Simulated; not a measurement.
# HfN/SiC/TaN: the effect of an inserted layer, part 5 of 7

What does a monolayer at the interface do to tunnelling in HfN/SiC/TaN? The lower electrode is HfN rock salt(111), the upper one TaN rock salt(111); the barrier is SiC zinc blende(111) (whole bilayers). In the first transport cell, after relaxation, the nearest pair of electrode and barrier is N–C at 3.35 Å, at a slant, too long for a bond, at the lower face and Ta–Si at 2.97 Å, at a slant, at the upper one. A gap without bonds adds to the barrier. Added layers are forced onto the same net, whatever their own spacing. All share a net of side 3.15 Å, which strains the lower electrode by -1.7 %, the upper one by +0.8 % and the barrier by +1.7 %, against typed lattice constants near PBE's. The first steps treat the bulk electrodes alone.

PBE DFT, plane waves, PAW files (the session's first sound run).

So far, transmission at the Fermi level (a spin, zone mean): step 5 (T(E) of the junction, inserted clean, atomic planes in the barrier 6) 0.232; step 6 (conductance on a fine mesh, inserted clean, atomic planes in the barrier 6) 0.245.

### Step 8. T(E) of the junction, inserted 2 monolayer of Pd at the left face, gap between the electrodes 13.17 Å

This step: PBE DFT, plane waves, PAW files; ballistic transmission by layer matching between semi-infinite leads.

System of this step: HfN/2 monolayer of Pd/SiC/TaN. The cell holds 38 atoms: 15 N, 7 Hf, 2 Pd, 3 C, 3 Si and 8 Ta. Cell: a = 3.150 Å, b = 3.150 Å, c = 63.236 Å, α = 90.0°, β = 90.0°, γ = 120.0°. Regions: left electrode, 15 atoms (8 N and 7 Hf); barrier, 8 atoms (2 Pd, 3 C and 3 Si); right electrode, 15 atoms (8 Ta and 7 N). Vacuum lies along c.

A wide window again for the changed junction, to set beside the clean one.

Input file input.yaml:

```yaml
crystal:
  lattice:
    - [3.15, 0.0, 0.0]
    - [-1.575, 2.7279800219, 0.0]
    - [0.0, 0.0, 63.2363466894]
  atoms:
    - { symbol: "N", position: [0.66666667, 0.33333333, 0.1106958319] }
    - { symbol: Hf, position: [0.0, 0.0, 0.1318476653] }
    - { symbol: "N", position: [0.33333333, 0.66666667, 0.1529994988] }
    - { symbol: Hf, position: [0.66666667, 0.33333333, 0.1741513323] }
    - { symbol: "N", position: [0.0, 0.0, 0.1953031658] }
    - { symbol: Hf, position: [0.33333333, 0.66666667, 0.2164549993] }
    - { symbol: "N", position: [0.66666667, 0.33333333, 0.2376068328] }
    - { symbol: Hf, position: [0.0, 0.0, 0.2587586663] }
    - { symbol: "N", position: [0.33333333, 0.66666667, 0.2799104998] }
    - { symbol: Hf, position: [0.66666667, 0.33333333, 0.3010623333] }
    - { symbol: "N", position: [0.0, 0.0, 0.3222141668] }
    - { symbol: Hf, position: [0.33333333, 0.66666667, 0.3433660003] }
    - { symbol: "N", position: [0.66666667, 0.33333333, 0.3645178338] }
    - { symbol: Hf, position: [0.0, 0.0, 0.3856696673] }
    - { symbol: "N", position: [0.33333333, 0.66666667, 0.4025499809] }
    - { symbol: Pd, position: [0.66666667, 0.33333333, 0.4264728761] }
    - { symbol: Pd, position: [0.0, 0.0, 0.4567600366] }
    - { symbol: C, position: [0.33333333, 0.66666667, 0.4840281526] }
    - { symbol: Si, position: [0.66666667, 0.33333333, 0.4925074728] }
    - { symbol: C, position: [0.66666667, 0.33333333, 0.5230328911] }
    - { symbol: Si, position: [0.0, 0.0, 0.5325410773] }
    - { symbol: C, position: [0.0, 0.0, 0.5627646181] }
    - { symbol: Si, position: [0.33333333, 0.66666667, 0.5735735416] }
    - { symbol: Ta, position: [0.66666667, 0.33333333, 0.6108876807] }
    - { symbol: "N", position: [0.0, 0.0, 0.6302530274] }
    - { symbol: Ta, position: [0.33333333, 0.66666667, 0.6501800383] }
    - { symbol: "N", position: [0.66666667, 0.33333333, 0.6701070491] }
    - { symbol: Ta, position: [0.0, 0.0, 0.6900340599] }
    - { symbol: "N", position: [0.33333333, 0.66666667, 0.7099610707] }
    - { symbol: Ta, position: [0.66666667, 0.33333333, 0.7298880816] }
    - { symbol: "N", position: [0.0, 0.0, 0.7498150924] }
    - { symbol: Ta, position: [0.33333333, 0.66666667, 0.7697421032] }
    - { symbol: "N", position: [0.66666667, 0.33333333, 0.789669114] }
    - { symbol: Ta, position: [0.0, 0.0, 0.8095961249] }
    - { symbol: "N", position: [0.33333333, 0.66666667, 0.8295231357] }
    - { symbol: Ta, position: [0.66666667, 0.33333333, 0.8494501465] }
    - { symbol: "N", position: [0.0, 0.0, 0.8693771573] }
    - { symbol: Ta, position: [0.33333333, 0.66666667, 0.8893041681] }
kpoints:
  mp_grid: { grid: [12, 12, 1] }
scf:
  occupations: { method: fermi_dirac, width: 0.1 }
  max_iter: 150
hamiltonian:
  xc: pbe
output:
  transmission:
    kmesh: [12, 12]
    e_range: [-3, 3]
    de: 0.1
    leads: [[6, 8], [30, 32]]
  dos: { projected: true, e_range: [-6, 5], de: 0.05 }
  write_potential: true
  write_density: true
  volumetric_format: npy
  elf: true
```

The run is started by

```bash
> dft run input.yaml --threads 4 --pin off --max-ram 10240MiB --backend cpu --events-out ev --progress --plain --runs-dir out
```

Numbers of over 12 decimals in the logs are rounded to 6 here.

The program printed:

```text
[...]
Crystal: 38 atoms, lattice volume = 543.399 Å³
Basis set: ecut = 420 eV, 10495 PW (Γ)
Bands: 253, of which v1, the nominal top of the filled ones, is band 211 counted from 1 (210 counted from 0)
Symmetry: 6 space group operations
[...]
k-points: 19 of 144 (time reversal used)
[...]
SCF iter   1: F=—  HF=-211905.556412 eV  |F-HF|=—  |Δ(HF+E_count)|=         —  Δρ=2.71e-2  dr2=7.96e2  ethr=1.77e-3  ⟨swp⟩=7.2  Hψ=20232  notcnv=0  defer=36
[...]
SCF iter  12: F=-211903.104120 eV  HF=-211903.104120 eV  |F-HF|=3.18e-8  |Δ(HF+E_count)|=   6.03e-8  Δρ=1.15e-6  dr2=2.27e-8  ethr=2.38e-11  ⟨swp⟩=16.8  Hψ=21918  notcnv=0
SCF 1 converged in 12 iterations: F = -211903.104120 eV  dr2 = 2.27e-8
[...]
transmission: 130 of 1254 steps passed
transmission: 254 of 1254 steps passed
[...]
transmission: 1254 of 1254 steps passed
[...]
SCF converged after 12 iterations
Free energy (F): -211903.104120 eV
[...]
Internal energy: -211902.582099 eV  (E = F + TS)
E sigma→0 (E₀):  -211902.843110 eV
Entropy (-TS):   -0.522021 eV (-13.737 meV/atom)
Fermi energy:    14.610515 eV
[...]
--- Band table (eV; the first three rows and the last of 19) ---
  k-point 0: bands = [... 207 lower, 14.1197, 14.1955, 14.1955, 14.2345, 14.3737, 14.3775, 14.3775, 14.4135, ... 38 higher]
  k-point 1: bands = [... 207 lower, 13.9609, 14.0046, 14.1328, 14.3114, 14.3492, 14.3895, 14.4203, 14.5521, ... 38 higher]
  k-point 2: bands = [... 207 lower, 14.0962, 14.1844, 14.2758, 14.3113, 14.3857, 14.4082, 14.4650, 14.7060, ... 38 higher]
  k-point 18: bands = [... 207 lower, 14.6166, 14.6607, 14.8886, 15.2309, 15.2802, 15.3096, 15.5090, 15.5151, ... 38 higher]
--- Transmission ---
  basis      : 73 plane waves across, 66 finite elements along
  points     : 19, standing for a mesh of 12 x 12
[...]
channels       : 1.333333e0 a spin
[...]
slowest decay  : 0.3544 /Å at (0.3333, 0.3333)
[...]
channels       : 1.875000e0 a spin
[...]
slowest decay  : 0.0135 /Å at (0.3333, 0.3333)
  junction   : crystal 0 to crystal 1, 16.21 to 46.04 Å
    transmission   : 9.660654e-2 a spin
[...]
```

It took 4.9 min on 4 threads of Arm Neoverse V1, shared host; peak memory 4.8 GiB; 19 min of CPU time.

Numbers from this step:

- free energy: -211903.1041 eV
- Fermi energy: 14.61 eV
- transmission at the Fermi level (a spin, zone mean): 0.09661
- channels of the lower lead: 1.333
- channels of the upper lead: 1.875
- potential step in the lower lead: 84.7 meV
- potential step in the upper lead: 26.5 meV

One spin. Transmission, zone mean against energy, zero at the Fermi level:

```
energy (eV)  transmission, zone mean
      -3.00                   7.3e-4
      -2.80                   0.0796
      -2.60                  0.00920
      -2.40                   0.0405
      -2.30                    0.138
      -2.20                   0.0405
      -2.00                   0.0807
      -1.80                   0.0310
      -1.60                    0.132
      -1.50                    0.211
      -1.30                    0.103
      -1.10                   0.0574
      -1.00                    0.189
      -0.90                    0.125
      -0.70                    0.152
      -0.60                    0.205
      -0.50                   0.0942
      -0.30                   0.0858
      -0.10                    0.147
       0.00                   0.0966
       0.10                   0.0774
       0.30                   0.0711
       0.50                   0.0378
       0.70                    0.136
       0.90                   0.0758
       1.10                   0.0442
       1.30                   0.0296
       1.60                   0.0146
       1.80                   0.0135
       2.00                   0.0340
       2.20                   0.0182
       2.40                   0.0713
       2.60                   0.0374
       2.80                   0.0367
       3.00                    0.132
```

One spin. The open channels, zone mean by energy, zero at the Fermi level:

```csv
energy (eV),lower lead,upper lead
-3.00,0.118,0.729
-2.80,0.188,0.729
-2.60,0.271,0.729
-2.40,0.312,0.938
-2.20,0.396,1.02
-2.00,0.396,1.12
-1.80,0.521,1.25
-1.60,0.646,1.29
-1.30,0.729,1.42
-1.10,0.729,1.42
-0.90,0.812,1.62
-0.70,1.03,1.67
-0.50,1.11,1.71
-0.30,1.15,1.96
-0.10,1.29,1.88
0.00,1.33,1.88
0.10,1.38,1.93
0.30,1.42,1.93
0.50,1.5,1.81
0.70,1.46,2.18
0.90,1.67,2.35
1.10,1.71,2.47
1.30,1.62,2.64
1.60,1.83,3.02
1.80,1.67,3.40
2.00,1.77,3.59
2.20,1.94,3.33
2.40,2.02,2.88
2.60,2.52,2.62
2.80,2.65,2.17
3.00,2.71,2.54
```

Transmission over k1 and k2. At 0.0000 eV from the Fermi level.

Ten even steps from '_' (0.000) to '@' (0.447):
```
--++________++--..____..
______......____________
____..__@@@@__..________
____..@@__##__@@..____..
--__..@@##----##@@..__--
__++______--..--______++
----__..@@##----##@@..__
__..____..@@__##__@@..__
__________..__@@@@__..__
______________......____
--..____..--++________++
__--______--__--______--
```
Columns: k1 (b1) from -0.5 to 0.417; rows upwards: k2 (b2) from -0.5 to 0.417.

Open channels of the lower lead over k1 and k2. At 0.0000 eV from the Fermi level.

Values, 12 rows by 12 columns:
```
1.00 1.00 1.00 2.00 2.00 1.00 1.00 1.00 1.00 1.00 1.00 1.00
1.00 1.00 1.00 1.00 2.00 1.00 1.00 1.00 1.00 1.00 0.00 1.00
2.00 2.00 1.00 1.00 2.00 2.00 1.00 1.00 2.00 2.00 1.00 1.00
1.00 2.00 2.00 2.00 2.00 1.00 2.00 2.00 2.00 2.00 1.00 1.00
1.00 1.00 1.00 2.00 1.00 2.00 2.00 1.00 2.00 1.00 1.00 1.00
1.00 1.00 1.00 1.00 2.00 2.00 3.00 2.00 2.00 1.00 1.00 1.00
1.00 1.00 1.00 1.00 2.00 1.00 2.00 2.00 1.00 2.00 1.00 1.00
1.00 1.00 1.00 2.00 2.00 2.00 2.00 1.00 2.00 2.00 2.00 2.00
2.00 1.00 1.00 2.00 2.00 1.00 1.00 2.00 2.00 1.00 1.00 2.00
1.00 1.00 0.00 1.00 1.00 1.00 1.00 1.00 2.00 1.00 1.00 1.00
1.00 1.00 1.00 1.00 1.00 1.00 1.00 1.00 2.00 2.00 1.00 1.00
1.00 1.00 1.00 2.00 1.00 1.00 1.00 1.00 1.00 2.00 1.00 1.00
```
Columns: k1 (b1) from -0.5 to 0.417; rows upwards: k2 (b2) from -0.5 to 0.417.

Open channels of the upper lead over k1 and k2. At 0.0000 eV from the Fermi level.

Ten even steps from '0' (0.00) to '9' (3.00):
```
336666333663
363636363606
666999966666
363999993633
366999999663
333999999933
336699999966
333639999936
666666999966
360636363636
336633366663
333633333633
```
Columns: k1 (b1) from -0.5 to 0.417; rows upwards: k2 (b2) from -0.5 to 0.417.

Projected DOS an atom over height of the atomic layer and energy from the Fermi level. Layers: N Hf N Hf N Hf N Hf N Hf N Hf N Hf N Pd Pd C Si C Si C Si Ta N Ta N Ta N Ta N Ta N Ta N Ta N Ta; projections on atoms miss part of the total, and the computed bands can run out at the top of the range; a column is the mean of 3 neighbouring layers, the last of those left over.

Values in states/eV, 22 rows by 13 columns, each cell a mean:
```
0.35 0.77 0.55 0.88 0.53 0.06 0.15 0.38 0.46 1.09 0.63 0.95 0.65
0.22 0.59 0.50 0.63 0.39 0.07 0.09 0.33 0.58 1.05 0.65 1.03 0.89
0.21 0.54 0.35 0.49 0.40 0.10 0.13 0.47 0.76 1.17 0.75 1.28 0.97
0.14 0.46 0.26 0.41 0.22 0.07 0.04 0.51 0.81 1.20 0.72 1.24 0.95
0.18 0.52 0.32 0.50 0.27 0.13 0.03 0.48 0.66 0.83 0.51 0.83 0.89
0.13 0.46 0.30 0.47 0.19 0.28 0.03 0.40 0.53 0.66 0.43 0.73 0.81
0.18 0.39 0.21 0.39 0.18 0.36 0.04 0.35 0.32 0.54 0.36 0.53 0.56
0.25 0.33 0.24 0.35 0.17 0.66 0.08 0.58 0.29 0.54 0.35 0.51 0.60
1.51 0.32 0.26 0.35 0.25 1.15 0.11 0.51 0.28 0.44 0.28 0.43 0.88
0.69 0.22 0.14 0.23 0.24 2.17 0.15 0.37 0.25 0.49 0.29 0.42 0.91
0.65 0.23 0.16 0.23 0.23 2.01 0.19 0.32 0.20 0.33 0.23 0.29 0.56
0.46 0.15 0.12 0.17 0.26 1.85 0.29 0.45 0.21 0.33 0.22 0.34 0.64
0.69 0.12 0.09 0.12 0.14 1.03 0.31 0.58 0.23 0.31 0.23 0.35 0.43
0.36 0.14 0.07 0.08 0.14 0.93 0.37 0.61 0.15 0.20 0.14 0.20 0.20
0.04 0.06 0.04 0.05 0.20 1.23 0.36 0.60 0.18 0.17 0.15 0.25 0.19
0.02 0.03 0.06 0.07 0.19 1.53 0.43 0.47 0.14 0.14 0.10 0.15 0.08
0.12 0.16 0.23 0.18 0.43 1.69 0.43 0.40 0.08 0.09 0.08 0.11 0.05
0.40 0.35 0.43 0.32 0.64 1.29 0.58 0.53 0.10 0.10 0.10 0.08 0.04
0.69 0.51 0.65 0.52 0.87 0.70 0.34 0.26 0.05 0.07 0.10 0.05 0.03
0.86 0.74 0.82 0.64 0.99 0.41 0.33 0.26 0.19 0.21 0.29 0.19 0.15
0.58 1.35 1.77 1.45 1.51 0.42 0.48 0.35 0.40 0.31 0.41 0.33 0.34
0.56 1.12 1.45 1.09 0.84 0.25 0.27 0.38 0.73 0.52 0.63 0.55 0.78
```
Columns: height of the atomic layer (Å) from 8.34 to 55.6 (not evenly spaced); rows upwards: energy from the Fermi level (eV) from -6 to 3.2.

Electrostatic potential energy in the ca plane at fractional y = 0.000, with atoms of Hf and N and Pd and Si and C and Ta within 0.2 Å of it. With pseudopotentials it is smooth inside the atoms' cores, unlike the true potential.

Ten even steps from '0' (-42 eV) to '9' (17 eV), each cell a mean:
```
99997203899999742324799999962003799999997300
98888778888899864347899999986346999999999754
87778999877889987788999988999889999889999988
87667898766789999999999878999999998788999999
87668998766789998889999878999999998888999999
98888989888899876568999999998678999999999877
99998536899999852235899999973114899999998521
99997001799999732324799999961002799999997200
```
Columns run along c (16.0 Å, from fractional 0.29 to 0.54 of the cell; values clipped at the 3rd and 97th percentile), rows up along a (3.1 Å). Atoms in or near the plane, at fractional coordinates: N at (0.32, 0.00), Hf at (0.39, 0.00), Pd at (0.46, 0.00), Si at (0.53, 0.00).

Valence density in the ca plane at fractional y = 0.000, with atoms of Hf and N and Pd and Si and C and Ta within 0.2 Å of it. It is the smooth field of the valence electrons, not physical close to the nuclei.

Values in e/Å³, 5 rows by 16 columns, each cell a mean:
```
 0  0  0  0  0  0  0  1 13  1  0  1  2  0  0  1
 0  0  0  0  0  0  0  0  1  0  0  0  0  0  0  0
 0  0  0  0  0  0  0  0  0  0  1  1  0  1  1  0
 0  0  0  0  0  0  0  0  2  0  0  0  1  0  0  0
 0  0  0  0  0  0  0  2 20  1  0  1  3  1  0  2
```
Columns run along c (16.0 Å, from fractional 0.00 to 0.25 of the cell), rows up along a (3.1 Å). Atoms in or near the plane, at fractional coordinates: Hf at (0.13, 0.00), N at (0.20, 0.00).

ELF in the ca plane at fractional y = 0.000, with atoms of Hf and N and Pd and Si and C and Ta within 0.2 Å of it. It is the smooth field of the valence electrons, not physical close to the nuclei.

Ten even steps from '0' (0.00) to '9' (0.84), each cell a mean:
```
00000000000000000000289995112236975884222127
00000000000000000133137862232112699841112313
00000000000000002477522213552121145312213652
00000000000000013689863226872233111124314775
00000000000000002588742124762232123113313764
00000000000000001355324431342111378621113431
00000000000000000111169983122124898973122215
00000000000000000000289996112236952785322128
```
Columns run along c (16.0 Å, from fractional 0.00 to 0.25 of the cell), rows up along a (3.1 Å). Atoms in or near the plane, at fractional coordinates: Hf at (0.13, 0.00), N at (0.20, 0.00).

At the Fermi level the transmission is 0.097, as a zone mean for one spin on this coarse mesh. In the worse lead the potential repeats within 85 meV, which the program flags as too much for a lead, so G carries that doubt.

(Continued in part 6 of 7.)

[Logs are printed without paths, hosts, clocks, repeated set-up lines and the standing remarks that a program may print on its own settings, such as how far it seeks lower states.]

[Hosts, paths, dates, database ids (printed as entryN), source tags and the programs' standing remarks are cut or masked in the printed files.]
